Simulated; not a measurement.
# Lattice dynamics of AlInH6 (built on the sites of a database entry of AlH3)

Wanted: phonon frequencies of AlInH6 (built on the sites of a database entry of AlH3) and what follows from them.

Calculated with an electronic-structure code; DFT PBEsol, scalar-relativistic, plane waves, PAW.

This is a report of a sequence of runs, with most program output left out.

The structure was built from a prototype and need not be the compound's stable phase.

**1. Starting point**

It takes space group R-3 (No. 148, trigonal). Conventional cell: a = 4.765 Å, b = 4.765 Å, c = 12.642 Å, α = 90.00°, β = 90.00°, γ = 120.00°. Al has 6 H at 1.84 Å nearest. Nearest to In lie 6 H at 1.84 Å. Nearest to H lie 1 In at 1.84 Å and 1 Al at 1.84 Å. Farther neighbours are not listed.

**2. Rough relaxation**

A rough relaxation comes first, because large forces or stress need no tight tolerances yet.

The input, input.yaml:

```yaml
crystal:
  lattice:
    - [2.3826, 1.37559, 4.21392]
    - [-2.3826, 1.37559, 4.21392]
    - [0.0, -2.75119, 4.21392]
  atoms:
    - { symbol: Al, position: [0.0, 0.0, 0.0] }
    - { symbol: In, position: [0.5, 0.5, 0.5] }
    - { symbol: H, position: [0.878, 0.622, 0.25] }
    - { symbol: H, position: [0.25, 0.878, 0.622] }
    - { symbol: H, position: [0.622, 0.25, 0.878] }
    - { symbol: H, position: [0.122, 0.378, 0.75] }
    - { symbol: H, position: [0.75, 0.122, 0.378] }
    - { symbol: H, position: [0.378, 0.75, 0.122] }
kpoints:
  mp_grid: { grid: [6, 6, 6] }
hamiltonian:
  xc: pbesol
scf:
  occupations: { method: gaussian, width: 0.1 }
output:
  forces: true
  stress: true
  eigenvalues: true
relax:
  adjacent_minimum: "off"
  f_tol: 0.05
  max_steps: 80
  cell: { stress_tol: 0.5 }
```

Command:

```console
dft run input.yaml --threads 8 --pin off --max-ram 14336MiB --backend cpu --events-out ev --progress --plain --runs-dir out
```

The job ended after 3.4 s (8 threads of Arm Neoverse V2, shared host; peak memory 0.47 GiB).

The steps of the relaxation:

```
step  energy less that of the first step (eV)  largest force component (eV/Å)  pressure (GPa)  volume (Å³)
   1                                   0.0000                          0.8195           -0.60        82.87
   2                                  -0.2694                          0.2638           -0.93        80.16
   3                                  -0.3117                          0.0133           -0.38        78.08
   4                                  -0.3158                          0.0150            0.07        76.80
  5*                                  -0.3107                          0.0147            0.03        76.80
```

Relaxation steps marked * repeat the geometry before them on a plane-wave basis chosen anew for their cell, so energy and pressure can jump there.

Forces are held to the 6 operations that the run works with; a distortion that breaks them can't arise in this run.

```
conventional cell, symmetrised  before   after  change
                         a (Å)   4.765   4.618  -3.1 %
                         b (Å)   4.765   4.618  -3.1 %
                         c (Å)  12.642  12.476  -1.3 %
              volume (Å³/atom)   10.36    9.60  -7.3 %
```

The atoms that moved most (Å, as changes of fractional coordinates times the final cell):

```
atom      dx      dy      dz  length
  H3   0.104   0.073   0.053   0.138
  H8  -0.011   0.127  -0.053   0.138
  H5   0.011  -0.127   0.053   0.138
  H6  -0.104  -0.073  -0.053   0.138
  H7   0.115  -0.054  -0.053   0.138
  H4  -0.115   0.054   0.053   0.138
```

Numbers from this step:

```
pressure           : 0.02898 GPa
volume per atom    : 9.600 Å³
gap on the k-mesh  : 0.4639 eV
direct gap on mesh : 0.4639 eV
```

In this step the volume went from 10.36 to 9.60 Å³/atom.

**3. Bringing the structure to rest**

The cell and atoms are relaxed, since residual forces and stress would shift the frequencies.

The input, input.yaml:

```yaml
crystal:
  lattice:
    - [2.3089055953, 1.3330456221, 4.1587128959]
    - [-2.3089055953, 1.3330456221, 4.1587128959]
    - [0.0, -2.6660961788, 4.1587113142]
  atoms:
    - { symbol: Al, position: [0.0, 0.0, 0.0] }
    - { symbol: In, position: [0.5, 0.5, 0.5] }
    - { symbol: H, position: [0.9138977663, 0.6128343765, 0.2359904895] }
    - { symbol: H, position: [0.2359904895, 0.9138977663, 0.6128343765] }
    - { symbol: H, position: [0.6128343765, 0.2359904895, 0.9138977663] }
    - { symbol: H, position: [0.0861022337, 0.3871656235, 0.7640095105] }
    - { symbol: H, position: [0.7640095105, 0.0861022337, 0.3871656235] }
    - { symbol: H, position: [0.3871656235, 0.7640095105, 0.0861022337] }
kpoints:
  mp_grid: { grid: [9, 9, 9] }
hamiltonian:
  xc: pbesol
scf:
  occupations: { method: gaussian, width: 0.02 }
output:
  forces: true
  stress: true
  eigenvalues: true
  write_density: true
  write_potential: true
  elf: true
  volumetric_format: npy
relax:
  adjacent_minimum: "off"
  f_tol: 0.005
  max_steps: 80
  cell: { stress_tol: 0.05 }
```

Run time: 6.2 s. Hardware: 8 threads; peak memory 0.56 GiB; 45 s of CPU time.

The steps of the relaxation:

```
step  energy less that of the first step (eV)  largest force component (eV/Å)  pressure (GPa)  volume (Å³)
   1                                   0.0000                          0.0147            0.03        76.80
   2                                  -0.0005                          0.0070           -0.04        76.62
   3                                  -0.0007                          0.0023           -0.01        76.48
  4*                                  -0.0004                          0.0023           -0.01        76.48
```

Relaxation steps marked * repeat the geometry before them on a plane-wave basis chosen anew for their cell, so energy and pressure can jump there.

The run keeps the 6 symmetry operations that it works with, so distortions that break them were not tested.

```
conventional cell, symmetrised  before   after  change
                         a (Å)   4.618   4.608  -0.2 %
                         b (Å)   4.618   4.608  -0.2 %
                         c (Å)  12.476  12.475  -0.0 %
              volume (Å³/atom)    9.60    9.56  -0.4 %
```

The atoms that moved most (Å, as changes of fractional coordinates times the final cell):

```
atom      dx      dy      dz  length
  H7   0.008  -0.007   0.002   0.011
  H6  -0.010  -0.003   0.002   0.011
  H5  -0.002  -0.010  -0.002   0.011
  H3   0.010   0.003  -0.002   0.011
  H8   0.002   0.010   0.002   0.011
  H4  -0.008   0.007  -0.002   0.011
```

Numbers from this step:

```
pressure           : -0.01014 GPa
gap on the k-mesh  : 0.4899 eV
volume per atom    : 9.560 Å³
direct gap on mesh : 0.4899 eV
```

Electrostatic potential energy in the ac plane of the conventional cell at fractional y = 0.000, with atoms of Al and In and H within 0.2 Å of it. With pseudopotentials it is smooth inside the atoms' cores, unlike the true potential.

Ten even steps from '_' (-37 eV) to '@' (9 eV), each cell a mean:
```
**++++%%@@@@@@@@@@%%%%##++**
****%%@@@@@@@@@@##..::####**
@@@@@@@@@@@@@@@@%%++**@@@@@@
@@@@@@@@@@@@%%%%@@@@@@@@@@@@
@@@@@@@@@@%%%%%%@@@@@@@@@@@@
@@@@@@%%==--%%@@@@@@@@@@@@@@
@@@@@@@@++==%%@@@@@@@@@@@@@@
@@@@@@@@@@@@@@@@@@@@@@@@@@@@
@@@@@@@@@@@@@@@@%%%%@@@@@@@@
%%%%@@@@@@@@@@@@++..++%%%%%%
..--**%%@@@@@@@@%%++####==::
____::##@@@@@@@@@@@@%%++____
____--##%%@@@@@@@@@@%%++..__
==++####----%%@@@@@@@@%%**==
%%@@@@%%====%%@@@@@@@@@@@@%%
@@@@@@@@@@@@@@@@@@@@@@@@@@@@
@@@@@@@@@@@@@@@@%%%%@@@@@@@@
@@@@@@@@@@@@@@%%==..**@@@@@@
@@@@@@@@@@@@@@%%##++%%@@@@@@
@@@@@@@@@@@@%%%%%%@@@@@@@@@@
@@@@@@@@@@@@%%%%@@@@@@@@@@@@
%%%%%%**::++%%@@@@@@@@@@@@%%
++++##**--**@@@@@@@@@@%%**++
##**++##@@@@@@@@@@@@%%**++##
```
Columns run along a (4.6 Å; values clipped at the 3rd and 97th percentile), rows up along c (12.5 Å), edges of the conventional cell, whose origin can differ from the input's. Atoms in or near the plane, at fractional coordinates: Al at (0.00, 0.00), In at (0.00, 0.50), H at (0.66, 0.25), H at (0.65, 0.59), H at (0.69, 0.92), H at (0.34, 0.75), H at (0.35, 0.41), H at (0.31, 0.08).

Valence density in the ac plane of the conventional cell at fractional y = 0.000, with atoms of Al and In and H within 0.2 Å of it. It is the smooth field of the valence electrons, not physical close to the nuclei.

Ten steps, logarithmic in the rise over the least value, from '_' (0 e/Å³) to '@' (10 e/Å³), each cell a mean:
```
__........____....::--::::..
........______..--++++--::..
........____..::--====::....
________................____
______..::::::......________
____..::==++--::..__________
____..::====--::..__________
______..::::::......________
__________......::--::..____
::::....____..::==++==::::::
**++--::..____..--==----==**
@@%%++--..______....::==##@@
@@%%++--::::..______..--**%%
++==----====--..____..::--==
....::--====--....____......
______..::::........________
__________....::::--::..____
__________....--==++==::____
__________....::====--..____
________......::::::..______
____..::::::::......________
....::==++==::..____........
..::--==++==::..____........
__..::::::....____........__
```
Columns run along a (4.6 Å), rows up along c (12.5 Å), edges of the conventional cell, whose origin can differ from the input's. Atoms in or near the plane, at fractional coordinates: Al at (0.00, 0.00), In at (0.00, 0.50), H at (0.66, 0.25), H at (0.65, 0.59), H at (0.69, 0.92), H at (0.34, 0.75), H at (0.35, 0.41), H at (0.31, 0.08).

ELF in the ac plane of the conventional cell at fractional y = 0.000, with atoms of Al and In and H within 0.2 Å of it. It is the smooth field of the valence electrons, not physical close to the nuclei.

Ten even steps from '0' (0.01) to '9' (1.00), each cell a mean:
```
00121003788840
12210016999972
11110014899951
00001111345310
00256642110000
01699996200000
00599997200000
00146753221000
00001125788510
11110038999721
11210027997321
00211101442210
00225751001210
22379996101112
11599996100111
00256653221000
00001136887410
00000159999930
00000137899720
00011112344100
01467531110000
14899973001121
14999983001221
00467630123200
```
Columns run along a (4.6 Å), rows up along c (12.5 Å), edges of the conventional cell, whose origin can differ from the input's. Atoms in or near the plane, at fractional coordinates: Al at (0.00, 0.00), In at (0.00, 0.50), H at (0.66, 0.25), H at (0.65, 0.59), H at (0.69, 0.92), H at (0.34, 0.75), H at (0.35, 0.41), H at (0.31, 0.08).

In this step the volume went from 9.60 to 9.56 Å³/atom.

**4. Relaxing to small forces for the phonons**

Phonons need a cell at rest on their own settings, so the relaxation is repeated with tight tolerances on forces and stress on the k mesh and occupations of the first response run.

The input, input.yaml:

```yaml
crystal:
  lattice:
    - [2.3041631693, 1.3303075814, 4.1583247914]
    - [-2.3041631693, 1.3303075814, 4.1583247914]
    - [0.0, -2.6606200968, 4.1583232129]
  atoms:
    - { symbol: Al, position: [0.0, 0.0, 0.0] }
    - { symbol: In, position: [0.5, 0.5, 0.5] }
    - { symbol: H, position: [0.9163295714, 0.6109523994, 0.2350362151] }
    - { symbol: H, position: [0.2350362151, 0.9163295714, 0.6109523994] }
    - { symbol: H, position: [0.6109523994, 0.2350362151, 0.9163295714] }
    - { symbol: H, position: [0.0836704286, 0.3890476006, 0.7649637849] }
    - { symbol: H, position: [0.7649637849, 0.0836704286, 0.3890476006] }
    - { symbol: H, position: [0.3890476006, 0.7649637849, 0.0836704286] }
kpoints:
  mp_grid: { grid: [9, 9, 9] }
hamiltonian:
  xc: pbesol
scf:
  occupations: { method: fixed }
output:
  forces: true
  stress: true
  eigenvalues: true
relax:
  adjacent_minimum: "off"
  f_tol: 0.001
  max_steps: 60
  cell: { stress_tol: 0.01 }
```

It took 5.9 s on 8 threads; peak memory 0.55 GiB.

Little changed from the start: no atom moved by 0.005 Å and no cell edge by 0.1 %.

This step gave:

* pressure: 0.003697 GPa
* gap on the k-mesh: 0.4916 eV
* volume per atom: 9.552 Å³
* direct gap on mesh: 0.4916 eV

The largest force component left is 0.48 meV/Å and the pressure is 0.004 GPa, within the tolerances set. The cell now holds 9.55 Å³/atom.

**5. Linear response at the zone centre**

The zone centre comes first: it holds the modes that light can see, as far as symmetry allows. The response to a homogeneous field gives the Born charges and the dielectric tensor, and its change with displacement the Raman tensors.

The input, input.yaml:

```yaml
crystal:
  lattice:
    - [2.3028980635, 1.3295771717, 4.1594439441]
    - [-2.3028980635, 1.3295771717, 4.1594439441]
    - [0.0, -2.6591592788, 4.1594423665]
  atoms:
    - { symbol: Al, position: [0.0, 0.0, 0.0] }
    - { symbol: In, position: [0.5, 0.5, 0.5] }
    - { symbol: H, position: [0.9165814507, 0.6106356623, 0.2351242683] }
    - { symbol: H, position: [0.2351242683, 0.9165814507, 0.6106356623] }
    - { symbol: H, position: [0.6106356623, 0.2351242683, 0.9165814507] }
    - { symbol: H, position: [0.0834185493, 0.3893643377, 0.7648757317] }
    - { symbol: H, position: [0.7648757317, 0.0834185493, 0.3893643377] }
    - { symbol: H, position: [0.3893643377, 0.7648757317, 0.0834185493] }
kpoints:
  mp_grid: { grid: [9, 9, 9] }
hamiltonian:
  xc: pbesol
scf:
  occupations: { method: fixed }
output:
  eigenvalues: true
phonons:
  method: dfpt
  dielectric: true
  rigid_motions: translations
  raman: true
```

Run time: 3 min. Hardware: 8 threads; peak memory 2.3 GiB.

Numbers from this step:

- sum-rule residual before enforcement: 4.94e-5 eV/Å²
- miss of the charge sum rule: 0.001503 e
- estimated error of the dielectric tensor: 0.02152
- estimated error of the Born charges: 0.01533 e
- point group: -3
- highest optical mode at the zone centre (no LO-TO term): 1771 cm⁻¹
- lowest optical zone-centre mode: 177.2 cm⁻¹
- mean high-frequency dielectric constant: 5.960
- largest Born charge (third of the trace): 3.162 e
- mean static dielectric constant: 20.04
- top of the zone-centre spectrum with the field: 1771 cm⁻¹

Without the LO-TO term. Patterns of degenerate modes are one choice out of their space. The modes at Γ (shares of kinetic energy by element, %):

```
mode  frequency (cm⁻¹)  symmetry  Al %  In %  H %
   1               0.0  acoustic    18    78    4
   2               0.0  acoustic    18    78    4
   3               0.0  acoustic    18    78    4
   4             177.2        Eu    67    21   12
   5             177.2        Eu    67    21   12
   6             228.8        Au    60    21   18
   7             452.2        Au    17     0   83
   8             455.1        Eg     0     0  100
   9             455.1        Eg     0     0  100
  10             521.7        Eu     5     0   95
  11             521.7        Eu     5     0   95
  12             743.4        Ag     0     0  100
  13             784.9        Ag     0     0  100
  14             791.7        Eu     8     1   91
  15             791.7        Eu     8     1   91
  16             899.7        Au     3     1   96
  17             942.4        Eg     0     0  100
  18             942.4        Eg     0     0  100
  19            1190.5        Eg     0     0  100
  20            1190.5        Eg     0     0  100
  21            1485.0        Au     1     0   99
  22            1528.5        Eu     1     0   99
  23            1528.5        Eu     1     0   99
  24            1771.1        Ag     0     0  100
```

Displacements in mode 5 (177.2 cm⁻¹), the largest set to 1:
```
Al1  1.00  0.00  0.00
In2 -0.27 -0.03  0.00
H3   0.57  0.22 -0.22
H4   0.34  0.72  0.26
H5   0.88  0.68 -0.04
H6   0.57  0.22 -0.22
H7   0.34  0.72  0.26
H8   0.88  0.68 -0.04
```

Displacements in mode 19 (1190.5 cm⁻¹), the largest set to 1:
```
Al1  0.00  0.00  0.00
In2  0.00  0.00  0.00
H3  -0.06 -0.33 -0.21
H4  -1.00 -0.69  0.88
H5  -0.84  0.31 -0.66
H6   0.06  0.33  0.21
H7   1.00  0.69 -0.88
H8   0.84 -0.31  0.66
```

Optical modes at the zone centre, without and with the macroscopic field of the longitudinal modes; each column is sorted by frequency, so a row need not hold one and the same mode. Modes with and without the field, by row:

```
rank among optical modes  no field (cm⁻¹)  q along (1, 0, 0) (cm⁻¹)  q along (0, 0, 1) (cm⁻¹)
                       1            177.2                     177.2                     177.2
                       2            177.2                     219.4                     177.2
                       3            228.8                     228.8                     246.2
                       4            452.2                     452.2                     455.1
                       5            455.1                     455.1                     455.1
                       6            455.1                     455.1                     521.7
                       7            521.7                     521.7                     521.7
                       8            521.7                     581.5                     717.7
                       9            743.4                     743.4                     743.4
                      10            784.9                     784.9                     784.9
                      11            791.7                     791.7                     791.7
                      12            791.7                     899.7                     791.7
                      13            899.7                     933.4                       900
                      14            942.4                     942.4                     942.4
                      15            942.4                     942.4                     942.4
                      16             1190                      1190                      1190
                      17             1190                      1190                      1190
                      18             1485                      1485                      1528
                      19             1528                      1528                      1528
                      20             1528                      1675                      1672
                      21             1771                      1771                      1771
```

Born charge (rows field, columns displacement) (e), principal values of the symmetric part by kind of site:

```
atom  atoms with these values    low  middle   high   mean
 Al1                        1   2.71    2.71   3.16   2.86
 In2                        1   3.09    3.09   3.31   3.16
  H3                        6  -1.67   -0.69  -0.66  -1.00
```

In full for Al1:

```
 2.71  0.98  0.00
-0.98  2.71  0.00
 0.00  0.00  3.16
```

High-frequency dielectric tensor:

```
5.80 0.00 0.00
0.00 5.80 0.00
0.00 0.00 6.27
```

Static dielectric tensor (ions relaxed, fixed cell):

```
18.46  0.00  0.00
 0.00 18.46  0.00
 0.00  0.00 23.21
```

Transverse modes. Lines of the infrared spectrum (strongest = 100):

```
position (cm⁻¹)  label  relative intensity
            177     Eu                 9.3
            229     Au                 4.5
            452     Au                  53
            455     Eg                 0.0
            522     Eu                  33
            743     Ag                 0.0
            785     Ag                 0.0
            792     Eu                  64
            900     Au                 0.1
            942     Eg                 0.0
           1190     Eg                 0.0
           1485     Au                  69
           1528     Eu                 100
           1771     Ag                 0.0
```

Activity x (w_L - w)^4 (n + 1)/w, 532 nm, 300 K; the tensors are static ones, while 532 nm light lies above the computed direct gap, where resonance would change the heights; modes without the macroscopic field alone. Lines of the Raman spectrum (strongest = 100):

```
position (cm⁻¹)  label  relative intensity
            177     Eu                 0.0
            229     Au                 0.0
            452     Au                 0.0
            455     Eg                  15
            522     Eu                 0.0
            743     Ag                  17
            785     Ag                 100
            792     Eu                 0.0
            900     Au                 0.0
            942     Eg                  12
           1190     Eg                  23
           1485     Au                 0.0
           1528     Eu                 0.0
           1771     Ag                 0.1
```

Before it was imposed, the acoustic sum rule was missed by 4.9e-5 eV/Å² and the charge sum rule by 0.0015 e. Small misses are needed for a sound result but don't prove that mesh and cutoff are converged. The lowest optical mode is real, 177 cm⁻¹.

[end of part 1 of 2]

[Logs are printed without paths, hosts, clocks, repeated set-up lines and the standing remarks that a program may print on its own settings, such as how far it seeks lower states.]

[Hosts, paths, dates, database ids (printed as entryN), source tags and the programs' standing remarks are cut or masked in the printed files.]
